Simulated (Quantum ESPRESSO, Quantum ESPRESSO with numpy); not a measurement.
# Carriers in InP (3C polytype, cell built by hand), part 2 of 2

Aim: where do the bands of InP (3C polytype, cell built by hand) have their extrema, how heavy are electrons and holes, and what Seebeck coefficient follows?

Quantum ESPRESSO 7.5; DFT PBEsol, scalar-relativistic, plane waves, GBRV ultrasoft pseudopotentials.

So far. Step 6 (Bands along a path): On this path the gap is direct, 0.60 eV, with the valence top at Γ and the conduction bottom at Γ. Step 7 (Effective masses): The refined gap is 0.597 eV, within a few meV of the value on the ground-state mesh. The valence top is threefold here, which spin–orbit coupling would split.

## 8. Transport from the interpolated bands

Boltzmann transport with one relaxation time: doping only moves the chemical potential, and τ drops out of the Seebeck and Hall coefficients.

This step: DFT PBEsol, scalar-relativistic, plane waves, GBRV ultrasoft pseudopotentials (Quantum ESPRESSO with numpy post-processing).

Numbers from this step:

| Quantity | Value |
| --- | --- |
| hole density-of-states mass at 300 K | 1.32 m_e, all valleys |
| electron density-of-states mass at 300 K | 0.0639 m_e, all valleys; rough where light |
| gap used | 0.5971 eV |

Rigid bands, constant relaxation time; rows that the mesh does not resolve are left out; x, y and z agree. Transport, by row, the first 40 of 42 rows:

```
T (K)  doping (cm^-3, + holes)  mu - E_VBM (eV)  S x (uV/K)  sigma/tau x (1/(Ω m s))  kappa_e/tau x (W/(m K s))  S² sigma/tau x (W/(m K² s))  R_H, B along z (cm³/C)  Lorenz number (1e-8 V²/K²)  conductivity mass (m_e)  minority/majority carriers  mean S with tau ~ 1/DOS (uV/K)
  300                 -1.00e21            1.654         -37                  1.00e20                    7.46e14                      1.37e11                -0.00494                        2.48                    0.281                    6.30e-30                             6.1
  300                 -3.00e20            1.469         -51                  3.38e19                    2.60e14                      8.79e10                 -0.0176                        2.56                     0.25                    2.70e-26                            16.5
  300                 -1.00e20            1.269       -16.7                  1.43e19                    1.06e14                       3.96e9                 -0.0592                        2.48                    0.197                    1.80e-22                            11.9
  300                 -3.00e19           0.9967       -26.4                  6.82e18                    4.98e13                       4.76e9                  -0.208                        2.44                    0.124                    2.30e-17                            -2.4
  300                  1.00e17           0.1535       752.6                  5.93e15                    3.41e10                       3.36e9                      78                        1.92                    0.475                     1.40e-7                           688.2
  300                  1.00e18           0.0938       554.3                  5.93e16                    3.41e11                      1.82e10                    7.79                        1.92                    0.475                     1.40e-9                           490.5
  300                  3.00e18           0.0649       460.1                  1.78e17                    1.02e12                      3.77e10                    2.59                        1.92                    0.474                    1.60e-10                           396.8
  300                  1.00e19           0.0323       357.6                  5.98e17                    3.42e12                      7.65e10                   0.766                        1.91                    0.471                    1.30e-11                           296.7
  300                  3.00e19         -2.00e-4       266.3                  1.82e18                    1.03e13                      1.29e11                   0.247                        1.88                    0.464                    1.20e-12                           212.1
  300                  1.00e20          -0.0445       170.3                  6.28e18                    3.52e13                      1.82e11                  0.0687                        1.87                    0.449                    6.80e-14                           134.3
  300                  3.00e20          -0.1076          91                  1.91e19                    1.18e14                      1.58e11                  0.0209                        2.06                    0.443                    2.00e-15                            67.3
  300                  1.00e21          -0.2428        42.2                  5.77e19                    4.12e14                      1.02e11                 0.00575                        2.38                    0.489                    3.10e-18                            22.7
  600                 -1.00e21            1.637       -72.3                  9.78e19                    1.43e15                      5.10e11                -0.00495                        2.44                    0.288                    2.10e-15                             1.8
  600                 -3.00e20            1.446       -89.9                  3.35e19                    5.87e14                      2.71e11                 -0.0177                        2.92                    0.252                    2.80e-13                            46.7
  600                 -1.00e20            1.249       -47.7                  1.42e19                    2.57e14                      3.24e10                 -0.0602                        3.01                    0.198                    3.80e-11                            21.7
  600                 -3.00e19           0.9846       -51.8                  6.65e18                    9.37e13                      1.78e10                  -0.211                        2.35                    0.127                     2.10e-8                              -4
  600                 -1.00e19           0.8068       -88.8                  2.93e18                    3.78e13                      2.31e10                  -0.637                        2.15                   0.0962                     2.00e-6                           -41.6
  600                 -1.00e18           0.5988      -237.5                  3.62e17                    4.13e12                      2.04e10                   -6.36                         1.9                   0.0778                      0.0011                          -192.6
  600                 -1.00e17           0.4742      -393.7                  4.25e16                    1.38e12                       6.60e9                   -54.6                         5.4                        -                        0.11                          -373.2
  600                  1.00e17           0.3599       243.7                  1.16e16                    3.56e12                       6.90e8                   -62.1                        51.1                        -                        0.11                            -538
  600                  1.00e18           0.2468       623.1                  6.20e16                    1.29e12                      2.41e10                    6.19                        3.47                    0.455                      0.0014                            38.6
  600                  3.00e18           0.1898       539.5                  1.84e17                    2.14e12                      5.37e10                    2.19                        1.93                    0.459                     1.60e-4                           398.5
  600                  1.00e19           0.1266       437.2                  6.14e17                    6.48e12                      1.17e11                   0.661                        1.76                    0.459                     1.40e-5                           381.7
  600                  3.00e19            0.067       343.4                  1.85e18                    1.94e13                      2.18e11                   0.219                        1.75                    0.458                     1.50e-6                           297.4
  600                  1.00e20          -0.0047       242.1                  6.16e18                    6.63e13                      3.61e11                  0.0641                        1.79                    0.457                     1.10e-7                           200.9
  600                  3.00e20          -0.0878       155.3                  1.83e19                    2.12e14                      4.42e11                  0.0205                        1.93                    0.462                     7.30e-9                           118.6
  600                  1.00e21          -0.2333        82.8                  5.70e19                    7.56e14                      3.91e11                 0.00563                        2.21                    0.495                    1.30e-10                            50.5
  900                 -3.00e20            1.409      -123.1                  3.30e19                    9.42e14                      5.00e11                 -0.0181                        3.17                    0.256                     9.90e-9                            52.8
  900                 -1.00e20             1.21       -88.5                  1.41e19                    4.56e14                      1.10e11                 -0.0617                        3.59                      0.2                     3.80e-7                            24.6
  900                 -3.00e19           0.9613       -84.3                  6.32e18                    1.46e14                      4.49e10                  -0.217                        2.57                    0.134                     3.20e-5                           -15.9
  900                 -1.00e19           0.7794      -129.7                  2.71e18                    5.31e13                      4.55e10                  -0.654                        2.18                    0.104                     9.90e-4                           -68.4
  900                 -3.00e18           0.6383      -203.2                  9.45e17                    2.08e13                      3.90e10                   -2.12                        2.44                   0.0913                        0.02                          -150.9
  900                 -1.00e18           0.5494      -248.6                  3.93e17                    1.90e13                      2.43e10                   -5.14                        5.36                        -                        0.16                          -226.4
  900                 -1.00e17           0.4834      -201.1                  2.05e17                    2.88e13                       8.29e9                   -8.76                        15.6                        -                        0.82                          -289.3
  900                  1.00e17           0.4674        -160                  1.80e17                    3.22e13                       4.61e9                   -9.28                        19.9                        -                        0.82                          -304.7
  900                  1.00e18           0.4062       134.5                  1.42e17                    4.04e13                       2.56e9                   -6.03                        31.7                        -                        0.17                          -358.8
  900                  3.00e18           0.3335         446                  2.12e17                    2.92e13                      4.22e10                    0.21                        15.3                    0.409                       0.027                          -371.8
  900                  1.00e19           0.2413       471.2                  6.09e17                    1.87e13                      1.35e11                   0.552                        3.41                    0.464                      0.0026                             -70
  900                  3.00e19           0.1541       390.7                  1.80e18                    3.18e13                      2.75e11                   0.203                        1.96                     0.47                     2.80e-4                           246.6
  900                  1.00e20           0.0531       290.4                  5.97e18                    9.81e13                      5.03e11                  0.0609                        1.83                    0.472                     2.30e-5                           235.7
```

Mean of the diagonal. Table of Seebeck coefficient by p-type doping:

| p-type doping (cm^-3) | 300 K (μV/K) | 600 K (μV/K) | 900 K (μV/K) |
| --- | --- | --- | --- |
| 1.0e17 | 753 | 244 | -160 |
| 1.0e18 | 554 | 623 | 134 |
| 3.0e18 | 460 | 540 | 446 |
| 1.0e19 | 358 | 437 | 471 |
| 3.0e19 | 266 | 343 | 391 |
| 1.0e20 | 170 | 242 | 290 |
| 3.0e20 | 91 | 155 | 201 |
| 1.0e21 | 42.2 | 82.8 | 118 |

The density of states by energy, zero at the valence-band maximum; read off at these points:

energy (eV), density of states (states/eV/cell) and a bar:
```
    -1.50       1.60 ############################
    -1.44       1.63 #############################
    -1.40       1.52 ###########################
    -1.34       1.70 ##############################
    -1.30       1.61 #############################
    -1.20       1.56 ############################
    -1.10       1.43 #########################
    -1.00       1.52 ###########################
    -0.90       1.12 ####################
    -0.80       0.91 ################
    -0.70       0.78 ##############
    -0.60       0.67 ############
    -0.50       0.57 ##########
    -0.40       0.45 ########
    -0.30       0.40 #######
    -0.20       0.29 #####
    -0.10       0.19 ###
     0.00       0.02 
     0.10       0.00 
     0.20       0.00 
     0.30       0.00 
     0.40       0.00 
     0.50       0.00 
     0.60       0.00 
     0.70       0.00 
     0.80       0.00 
     0.90       0.00 
     1.00       0.01 
     1.10       0.01 
     1.20       0.02 
     1.30       0.02 
     1.40       0.05 #
     1.50       0.13 ##
     1.60       0.21 ####
     1.70       0.41 #######
     1.80       0.58 ##########
     1.90       0.60 ###########
     2.00       0.83 ###############
```

The hot, lightly doped rows show conduction by both carriers. Its onset is set by the gap, which a semilocal level does not get right.

Settings: bands on 18×18×18 points, 1247 star functions (5 a point), sums on 108×108×108; no shift of the gap.

The thermal density-of-states mass of electrons, 0.064 mₑ, differs from 0.048 mₑ from the curvature and the valley count: the sum on the mesh is rough for so light a band.

## 9. Outcome

```json
{"gap": "0.597 eV, direct", "valence-band maximum": "Γ", "conduction-band minimum": "Γ", "electron masses (mₑ)": "0.0476, 0.0476, 0.0476", "hole masses along [100], from the top branch down (mₑ)": "0.422, 0.422, 0.0474", "hole masses along [111], from the top branch down (mₑ)": "0.951, 0.951, 0.0422", "Seebeck coefficient at 300 K, p-type 1e19 cm⁻³ (x, y, z)": "358, 358, 358 µV/K"}
```

**Reading.** InP (3C polytype, cell built by hand) has a direct gap of 0.60 eV at this level, from Γ to Γ, with conductivity masses of 0.048 mₑ (from the curvature) for electrons and 0.47 mₑ (thermal average) for holes. The conduction valley is nearly isotropic. It turns non-parabolic quickly (1.7 per eV), so the mass rises with filling. The valence top is 3-fold degenerate, so holes have several branches whose masses depend on direction. Spin–orbit coupling, left out here, would split a branch off, which lowers the hole density of states and the p-type Seebeck coefficient. At 1e20 cm⁻³ and 300 K the power factor over τ is larger for holes, by a factor of 46; equal relaxation times are assumed, which favours heavy bands. At low doping and high temperature, carriers excited across this gap cut the Seebeck coefficient and raise the Lorenz number. In a two-band k·p picture mₑ/m* = 1 + E_P/E_g, which gives a Kane energy of 12 eV: the mass scales with the gap, so a level that opens the gap makes the electrons heavier. Between 1e17 and 1e18 cm⁻³ the Seebeck coefficient of holes falls by 198 µV/K, the (k/e) ln 10 = 198 µV/K a decade of a non-degenerate gas. The Lorenz number goes from 1.92 there (1.86 for one parabolic band at constant τ) to 2.38 at 1e21 cm⁻³, near the degenerate limit of 2.44, in 1e-8 V²/K². Semilocal functionals usually give gaps that are too small, and light masses that are too light along with them. Spin–orbit coupling is left out, which can shift and split bands of the heavier elements. The cell was built by hand with ideal stacking and relaxed free-standing, without a substrate.

Wall times in the study that this comes from, which may hold more runs than are used here (Quantum ESPRESSO's pw.x, PBEsol, InP, 2 atoms, cutoff 40 Ry), all on 4 MPI ranks of Intel Xeon at 2.50GHz (Skylake/Cascade Lake), shared host:

| run | k-mesh | dense mesh | runs | wall time |
| --- | --- | --- | --- | --- |
| SCF | 6×6×6 | – | 1 | 7.5 s |
| cell relaxation | 10×10×10 | – | 1 | 52 s |
| SCF | 10×10×10 | – | 1 | 14 s |
| states at fixed density | 18×18×18 | 18×18×18 | 1 | 35 s |
| bands at fixed density | – | – | 2 | 11 to 27 s each |

Each time is that of one step. Some steps read the files of earlier runs, which need not all be listed here.

[Launcher and loader lines and one remark on files are left out of these logs.]

[Logs are printed without paths, hosts, clocks, repeated set-up lines and the standing remarks that a program may print on its own settings, such as how far it seeks lower states.]

[Hosts, paths, dates, database ids (printed as entryN), source tags and the programs' standing remarks are cut or masked in the printed files.]
